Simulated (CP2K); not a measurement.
## Inner-shell spectrum of chloropyrazine

Wanted: line positions and strengths at the Cl L₂,₃ edge of chloropyrazine.

Method: linear-response TDDFT with core-valence separation, all-electron GAPW, in CP2K 2026.2.

### 1. Set-up

Bond lengths: Cl1–C2 1.711 Å, C2–C3 1.386 Å, C3–N4 1.357 Å, N4–C5 1.354 Å, C5–C6 1.387 Å, C2–N7 1.351 Å, C6–N7 1.353 Å, C3–H8 1.084 Å, C5–H9 1.085 Å, C6–H10 1.084 Å. Angles: Cl1–C2–C3 121.9°, Cl1–C2–N7 115.4°, C3–C2–N7 122.8°, C2–C3–N4 122.3°, C2–C3–H8 121.8°, N4–C3–H8 115.9°, C3–N4–C5 115.0°, N4–C5–C6 122.4°, N4–C5–H9 116.1°, C6–C5–H9 121.5°, C5–C6–N7 122.7°, C5–C6–H10 121.4°, N7–C6–H10 115.9°, C2–N7–C6 114.9°.

### 2. Geometry

The start structure is a rough guess, built from the bonding pattern.

run.inp

```
&GLOBAL
  PROJECT mol
  RUN_TYPE GEO_OPT
  PRINT_LEVEL LOW
  PREFERRED_DIAG_LIBRARY SCALAPACK
&END GLOBAL
&MOTION
  &GEO_OPT
    OPTIMIZER BFGS
    MAX_ITER 60
    MAX_FORCE 6.0E-4
    MAX_DR 6.0E-3
    RMS_DR 3.0E-3
  &END GEO_OPT
&END MOTION
&FORCE_EVAL
  &DFT
    BASIS_SET_FILE_NAME BASIS_MOLOPT_UZH
    POTENTIAL_FILE_NAME POTENTIAL_UZH
    CHARGE 0
    &MGRID
      CUTOFF 320
      REL_CUTOFF 40
    &END MGRID
    &SCF
      EPS_SCF 1.0E-6
      MAX_SCF 60
    &END SCF
    &XC
      &XC_FUNCTIONAL PBE
      &END XC_FUNCTIONAL
    &END XC
  &END DFT
  &SUBSYS
    &CELL
      ABC 12 12 12
      PERIODIC XYZ
    &END CELL
    &TOPOLOGY
      &CENTER_COORDINATES
      &END CENTER_COORDINATES
    &END TOPOLOGY
    &COORD
      Cl    2.531200   -1.577100   -0.043900
      C     1.084300   -0.663700   -0.017300
      C     1.090200    0.711200    0.155400
      N    -0.051700    1.444600    0.177900
      C    -1.192100    0.733000    0.019500
      C    -1.191000   -0.643500   -0.153000
      N    -0.053000   -1.375600   -0.175700
      H     2.011800    1.267100    0.281100
      H    -2.115200    1.302100    0.034700
      H    -2.114500   -1.198000   -0.278700
    &END COORD
    &KIND Cl
      BASIS_SET TZV2P-MOLOPT-PBE-GTH-q7
      POTENTIAL GTH-PBE-q7
    &END KIND
    &KIND C
      BASIS_SET TZV2P-MOLOPT-PBE-GTH-q4
      POTENTIAL GTH-PBE-q4
    &END KIND
    &KIND N
      BASIS_SET TZV2P-MOLOPT-PBE-GTH-q5
      POTENTIAL GTH-PBE-q5
    &END KIND
    &KIND H
      BASIS_SET TZV2P-MOLOPT-PBE-GTH-q1
      POTENTIAL GTH-PBE-q1
    &END KIND
  &END SUBSYS
&END FORCE_EVAL
```

Started as:

```bash
$ OMP_NUM_THREADS=2 cp2k.psmp -i run.inp -o run.out
```

Numbers of over 12 decimals in the logs are rounded to 6 here.

Output:

```text
 [... set-up and first SCF ...]
    21 DIIS/Diag.  0.82E-06    1.1     0.00000073       -59.3773373509  8.53E-14
  *** SCF run converged in    21 steps ***
  Electronic density on regular grids:        -36.0000000001       -0.0000000001
  Core density on regular grids:               35.9999999975       -0.0000000025
  Total charge density on r-space grids:       -0.0000000026
  Total charge density g-space grids:          -0.0000000026
  Overlap energy of the core charge distribution:               1.89947e-06
[...]
Total charge density on r-space grids:       -0.0000000023
  Total charge density g-space grids:          -0.0000000023
  Overlap energy of the core charge distribution:               1.66911e-06
  Self energy of the core charge distribution:               -140.942476
  Core Hamiltonian energy:                                     40.338086
  Hartree energy:                                              57.151736
  Exchange-correlation energy:                                -15.926986
  Total energy:                                               -59.379638
 ENERGY| Total FORCE_EVAL ( QS ) energy [hartree]            -59.379638
```

It took 4.3 min on 2 threads of Arm Neoverse V1, shared host; peak memory 0.99 GiB.

The optimisation converged. Bond lengths (Å): Cl1–C2 1.746, C2–C3 1.404, C2–N7 1.325, C3–N4 1.337, N4–C5 1.345, C5–C6 1.394, C6–N7 1.346, C–H 1.091.

### 3. Cl L₂,₃ edge, PBEh(45%), aug-pc-1

One atom of each bonding pattern is excited: Cl1 (bonded to C).

run.inp

```
&GLOBAL
  PROJECT mol
  RUN_TYPE ENERGY
  PRINT_LEVEL LOW
  PREFERRED_DIAG_LIBRARY SCALAPACK
&END GLOBAL
&FORCE_EVAL
  &DFT
    BASIS_SET_FILE_NAME EMSL_BASIS_SETS
    POTENTIAL_FILE_NAME POTENTIAL
    AUTO_BASIS RI_XAS MEDIUM
    CHARGE 0
    &MGRID
      CUTOFF 300
      REL_CUTOFF 50
      NGRIDS 5
    &END MGRID
    &QS
      METHOD GAPW
    &END QS
    &POISSON
      PERIODIC NONE
      PSOLVER WAVELET
    &END POISSON
    &SCF
      SCF_GUESS ATOMIC
      EPS_SCF 1.0E-07
      MAX_SCF 60
    &END SCF
    &RELATIVISTIC
      METHOD ZORA
      ZORA_TYPE MP
      TRANSFORMATION ATOM
    &END RELATIVISTIC
    &XC
      &XC_FUNCTIONAL
        &HYB_GGA_XC_PBEH
          _BETA 0.45
        &END HYB_GGA_XC_PBEH
      &END XC_FUNCTIONAL
      &HF
        FRACTION 0.45
        &MEMORY
          MAX_MEMORY 4800
        &END MEMORY
      &END HF
    &END XC
    &XAS_TDP
      &DONOR_STATES
        DEFINE_EXCITED BY_INDEX
        ATOM_LIST 1
        STATE_TYPES 2p
        N_SEARCH 11
        LOCALIZE
      &END DONOR_STATES
      TAMM_DANCOFF T
      N_EXCITED 16
      EXCITATIONS RCS_SINGLET
      EXCITATIONS RCS_TRIPLET
      SOC
      GRID Cl 150 200
      &KERNEL
        RI_REGION 3
        &XC_FUNCTIONAL
          &HYB_GGA_XC_PBEH
            _BETA 0.45
          &END HYB_GGA_XC_PBEH
        &END XC_FUNCTIONAL
        &EXACT_EXCHANGE
          FRACTION 0.45
        &END EXACT_EXCHANGE
      &END KERNEL
    &END XAS_TDP
    &LOCALIZE
    &END LOCALIZE
  &END DFT
  &SUBSYS
    &CELL
      ABC 13 13 13
      PERIODIC NONE
    &END CELL
    &TOPOLOGY
      &CENTER_COORDINATES
      &END CENTER_COORDINATES
    &END TOPOLOGY
    &COORD
      Cl    2.569827   -1.552264   -0.094721
      C     1.062366   -0.671891   -0.044250
      C     1.087397    0.714444    0.179012
      N    -0.049002    1.416217    0.230248
      C    -1.193619    0.732692    0.051661
      C    -1.197735   -0.642918   -0.176186
      N    -0.057819   -1.356766   -0.220551
      H     2.028829    1.250526    0.311992
      H    -2.122638    1.304502    0.092787
      H    -2.127605   -1.194542   -0.329992
    &END COORD
    &KIND Cl
      BASIS_SET aug-pc-1
      POTENTIAL ALL
    &END KIND
    &KIND C
      BASIS_SET aug-pc-1
      POTENTIAL ALL
    &END KIND
    &KIND N
      BASIS_SET aug-pc-1
      POTENTIAL ALL
    &END KIND
    &KIND H
      BASIS_SET aug-pc-1
      POTENTIAL ALL
    &END KIND
  &END SUBSYS
&END FORCE_EVAL
```

Output:

```text
[banner, memory and clock lines left out]
 [... set-up lines ...]
 [... banner ...]
 TOTAL NUMBERS AND MAXIMUM NUMBERS
  Total number of            - Atomic kinds:                                   4
                             - Atoms:                                         10
                             - Shell sets:                                    71
                             - Shells:                                        80
                             - Primitive Cartesian functions:                134
                             - Cartesian basis functions:                    206
                             - Spherical basis functions:                    192
  Maximum angular momentum of the orbital basis functions:                     2
 SCF PARAMETERS         Density guess:                                    ATOMIC
                        max_scf:                                              60
                        max_scf_history:                                       0
                        max_diis:                                              4
                        eps_scf:                                        1.00E-07
                        eps_scf_history:                                0.00E+00
                        eps_diis:                                       1.00E-01
                        eps_eigval:                                     1.00E-05
                        level_shift [a.u.]:                             0.000000
                        Mixing method:                           DIRECT_P_MIXING
                        No outer SCF
 Extrapolation method: initial_guess
 Number of electrons:                                                         58
 Number of occupied orbitals:                                                 29
 Number of molecular orbitals:                                                29
 Number of orbital functions:                                                192
 Number of independent orbital functions:                                    192
 SCF WAVEFUNCTION OPTIMIZATION
  Step     Update method      Time    Convergence         Total energy    Change
     1 P_Mix/Diag. 0.40E+00   17.0     2.63449575      -727.7472335565 -7.28E+02
     2 P_Mix/Diag. 0.40E+00    3.0     1.96261542      -726.6763117829  1.07E+00
     3 P_Mix/Diag. 0.40E+00    3.1     1.39298659      -726.1791414500  4.97E-01
     4 P_Mix/Diag. 0.40E+00    3.1     0.98733901      -725.9350874046  2.44E-01
     5 P_Mix/Diag. 0.40E+00    3.1     0.68252832      -725.8088041546  1.26E-01
     6 P_Mix/Diag. 0.40E+00    3.0     0.46414684      -725.7405308785  6.83E-02
     7 P_Mix/Diag. 0.40E+00    3.1     0.31176706      -725.7023679276  3.82E-02
     8 P_Mix/Diag. 0.40E+00    3.1     0.20755610      -725.6805230282  2.18E-02
     9 P_Mix/Diag. 0.40E+00    3.1     0.13728139      -725.6678149093  1.27E-02
    10 P_Mix/Diag. 0.40E+00    3.0     0.09037054      -725.6603425440  7.47E-03
    11 DIIS/Diag.  0.61E-03    3.1     0.06842284      -725.6559181069  4.42E-03
    12 DIIS/Diag.  0.23E-04    3.1     0.00004266      -725.6493782763  6.54E-03
    13 DIIS/Diag.  0.57E-05    3.1     0.00011505      -725.6493782788 -2.51E-09
    14 DIIS/Diag.  0.42E-05    3.1     0.00006379      -725.6493782790 -1.63E-10
    15 DIIS/Diag.  0.28E-05    3.1     0.00001663      -725.6493782791 -5.47E-11
    16 DIIS/Diag.  0.35E-06    3.1     0.00000070      -725.6493782791 -2.22E-11
    17 DIIS/Diag.  0.25E-06    3.1     0.00000059      -725.6493782791  3.41E-13
    18 DIIS/Diag.  0.21E-06    3.1     0.00000053      -725.6493782791 -1.02E-12
    19 DIIS/Diag.  0.45E-07    3.0     0.00000003      -725.6493782791  1.14E-13
  *** SCF run converged in    19 steps ***
  Electronic density on regular grids:        -40.2811802124       17.7188197876
  Core density on regular grids:               58.0000000000       -0.0000000000
  Hard and soft densities (Lebedev):         -334.9894979368     -317.2706776630
  Total Rho_soft + Rho1_hard - Rho1_soft      -58.0000004862
  Total charge density (r-space):              -0.0000004862
  Total Rho_soft + Rho0_soft (g-space):        -0.0000010577
  Overlap energy of the core charge distribution:               6.44665e-06
  Self energy of the core charge distribution:               -415.123988
  Core Hamiltonian energy:                                   -310.560960
  Hartree energy:                                             135.578672
  Exchange-correlation energy:                                -11.588537
  Hartree-Fock Exchange energy:                               -28.112034
  GAPW| Exc from hard and soft atomic rho1:                   -24.716786
  GAPW| local Eh = 1 center integrals:                        -71.125751
  Total energy:                                              -725.649378
  !===========================================================================!
  !                              XAS TDP                                      !
  !    Starting TDDFPT driven X-rays absorption spectroscopy calculations     !
  !===========================================================================!
  # Create and initialize the XAS_TDP environment
 LOCALIZE| The spread relative to a set of orbitals is computed
 LOCALIZE| Orbitals to be localized: Those with index between          1 and       11
 LOCALIZE| Spread defined by the Berry phase operator
 LOCALIZE| Optimal unitary transformation generated by Jacobi algorithm
  XAS_TDP| Reference calculation: Restricted Closed-Shell Kohn-Sham
  XAS_TDP| Tamm-Dancoff Approximation (TDA): On
  XAS_TDP| Transition Dipole Representation: VELOCITY
  XAS_TDP| EPS_PGF_XAS: 1.0E-05 (= EPS_PGF_ORB)
  XAS_TDP| EPS_FILTER: 1.0E-10
  XAS_TDP| Radial Grid(s) Info: Kind,  na,  nr
                                  Cl, 150, 200
  XAS_TDP| RI Region's Radius:  3.00 Ang
  XAS_TDP| XC Kernel Functional(s) used for the kernel:
 [... set-up lines ...]
  XAS_TDP| Exact Exchange Kernel: Yes
  EXACT_EXCHANGE| Scale: 0.450
  EXACT_EXCHANGE| Potential : Coulomb
  EXACT_EXCHANGE| EPS_SCREENING: 1.0E-08
  XAS_TDP| Overlap matrix occupation:  1.00
  # Localizing core orbitals for better identification
    Spread Functional     sum_in -w_i ln(|z_in|^2)    sum_in w_i(1-|z_in|^2)
                          sum_in w_i(1-|z_in|^2)/n
    Initial Spread (Berry) :                 1.4662846079        1.4633334276
                                             0.1330303116
    Localization by iterative Jacobi rotation
    Localization  for spin   1 converged in   4573 iterations
    Spread Functional     sum_in -w_i ln(|z_in|^2)    sum_in w_i(1-|z_in|^2)
                          sum_in w_i(1-|z_in|^2)/n
    Total Spread (Berry) :                   1.2213512605        1.2195758262
                                             0.1108705297
  # Diagonalize localized MOs wrt the KS matrix in the subspace of each excited
    atom for better donor state identification.
  # Assign the relevant subset of the   11  lowest energy MOs to excited atoms
                    Associated    Associated        Distance to   MO spread (Ang^2)
  Spin  MO index    atom index     atom kind    MO center (Ang)   -w_i ln(|z_ij|^2)
     1         1             1            Cl          1.631E-06           3.131E-03
     1         8             1            Cl          1.534E-03           6.536E-02
     1         9             1            Cl          1.439E-03           5.754E-02
     1        10             1            Cl          1.806E-05           5.747E-02
     1        11             1            Cl          4.888E-05           5.743E-02
  # Integrating the xc kernel on the atomic grids ...
      Excited atom, natoms in RI_REGION:
                 1                    5
  # Computing the RI 3-center Coulomb integrals ...
  # Computing the RI 3-center Exchange integrals for batch    1(/   1) of 1 atoms of kind: Cl
  # Start of calculations for donor state of type 2p for atom   1 of kind Cl
    The following localized MO(s) have been associated with the donor state(s)
    based on the overlap with the components of a minimal STO basis:
                                             Spin   MO index     overlap(sum)
                                                1          9          1.52197
                                                1         10          1.39629
                                                1         11          1.20950
    The next best overlap for spin 1 is 0.00847 for MO with index    8
    Mulliken population analysis retricted to the associated MO(s) yields:
                                                  Spin  MO index     charge
                                                     1         9      1.000
                                                     1        10      1.001
                                                     1        11      1.001
    Calculations done:
    First singlet XAS excitation energy (eV):                199.994820
    First triplet XAS excitation energy (eV):                199.750502
    First SOC XAS excitation energy (eV):                    199.230229
  !===========================================================================!
  !     End of TDDFPT driven X-rays absorption spectroscopy calculations      !
  !===========================================================================!
 ENERGY| Total FORCE_EVAL ( QS ) energy [hartree]           -725.649378
```

Run time: 81 s. Hardware: 2 threads; peak memory 2 GiB.

192 basis functions. The leading line of an atom is its first one with 35 % of the strongest within 2.5 eV of its lowest line over the strength cut. The first lines with a strength over 0.0003, states within 0.01 eV together:

```csv
atom,energy (eV),states,"strength, one atom"
Cl1 (bonded to C),199.39,2,0.0074
,200.86,4,0.0003
,200.90,2,0.0049
,201.91,2,0.0009
,202.04,2,0.0005
,202.08,1,0.0015
,203.56,6,0.0007
```

Broadened with Gaussians of full width 0.5 eV, alike atoms added (oscillator strength per eV; rows of zeros left out):

```csv
E (eV),sum
199.00,0.003
199.25,0.011
199.50,0.012
199.75,0.004
200.00,0.001
200.25,0.001
200.50,0.002
200.75,0.008
201.00,0.009
201.25,0.003
201.50,0.001
201.75,0.003
202.00,0.005
202.25,0.003
202.50,0.001
203.00,0.001
203.25,0.002
203.50,0.004
203.75,0.003
204.00,0.002
204.25,0.003
204.50,0.004
204.75,0.004
205.00,0.002
205.25,0.001
205.50,0.001
205.75,0.002
206.00,0.003
206.25,0.002
```

### 4. GW2X correction, Cl L₂,₃ edge

Changed: GW2X switched on. The orbitals of the earlier run with this functional and basis are copied in, so most of the SCF is skipped.

Changes to run.inp since step 3:

```diff
@@ -25,3 +25,3 @@
     &SCF
-      SCF_GUESS ATOMIC
+      SCF_GUESS RESTART
       EPS_SCF 1.0E-07
@@ -72,2 +72,4 @@
       &END KERNEL
+      &GW2X
+      &END GW2X
     &END XAS_TDP
```

Output:

```text
 [... SCF ...]
 Total energy:                                              -725.649378
 [...]
  # Start of calculations for donor state of type 2p for atom   1 of kind Cl
    The following localized MO(s) have been associated with the donor state(s)
    based on the overlap with the components of a minimal STO basis:
                                             Spin   MO index     overlap(sum)
                                                1          9          1.52197
                                                1         10          1.39629
                                                1         11          1.20950
    The next best overlap for spin 1 is 0.00847 for MO with index    8
    Mulliken population analysis retricted to the associated MO(s) yields:
                                                  Spin  MO index     charge
                                                     1         9      1.000
                                                     1        10      1.001
                                                     1        11      1.001
    - GW2X correction for donor MO with spin  1 and MO index    9:
                             iteration                convergence (eV)
                                     1                        9.921214
                                     2                        1.128506
                                     3                        0.006646
      Final GW2X shift for this donor MO (eV):   3.524225
    - GW2X correction for donor MO with spin  1 and MO index   10:
                             iteration                convergence (eV)
                                     1                        9.971407
[...]
Final GW2X shift for this donor MO (eV):   3.604566
    - GW2X correction for donor MO with spin  1 and MO index   11:
                             iteration                convergence (eV)
[...]
2                        1.145150
                                     3                        0.006854
      Final GW2X shift for this donor MO (eV):   3.611584
    Calculations done:
    First singlet XAS excitation energy (eV):                203.606401
    First triplet XAS excitation energy (eV):                203.289869
    First SOC XAS excitation energy (eV):                    202.790229
    Ionization potentials for XPS (GW2X + SOC):              208.824890
                                                             207.387818
                                                             207.248139
  !===========================================================================!
  !     End of TDDFPT driven X-rays absorption spectroscopy calculations      !
  !===========================================================================!
 ENERGY| Total FORCE_EVAL ( QS ) energy [hartree]           -723.703207
```

It took 32 s on 2 threads; peak memory 2.1 GiB; 54 s of CPU time.

The closing ENERGY line (-723.703 Ha) differs from the SCF total energy (-725.649 Ha); it is printed after the GW2X step and isn't used here.

The lowest line over the strength cut lies at 202.98 eV, against 199.39 eV (PBEh(45%), aug-pc-1).

Core ionisation energies at this level: Cl1 207.25/207.39/208.82 eV; the 2p½ level lies 1.51 eV above the 2p3/2 pair.

(Part 1 of 2 ends here.)

[Banner, clock and machine lines of the logs are left out without a mark of their own.]

[Logs are printed without paths, hosts, clocks, repeated set-up lines and the standing remarks that a program may print on its own settings, such as how far it seeks lower states.]

[Hosts, paths, dates, database ids (printed as entryN), source tags and the programs' standing remarks are cut or masked in the printed files.]
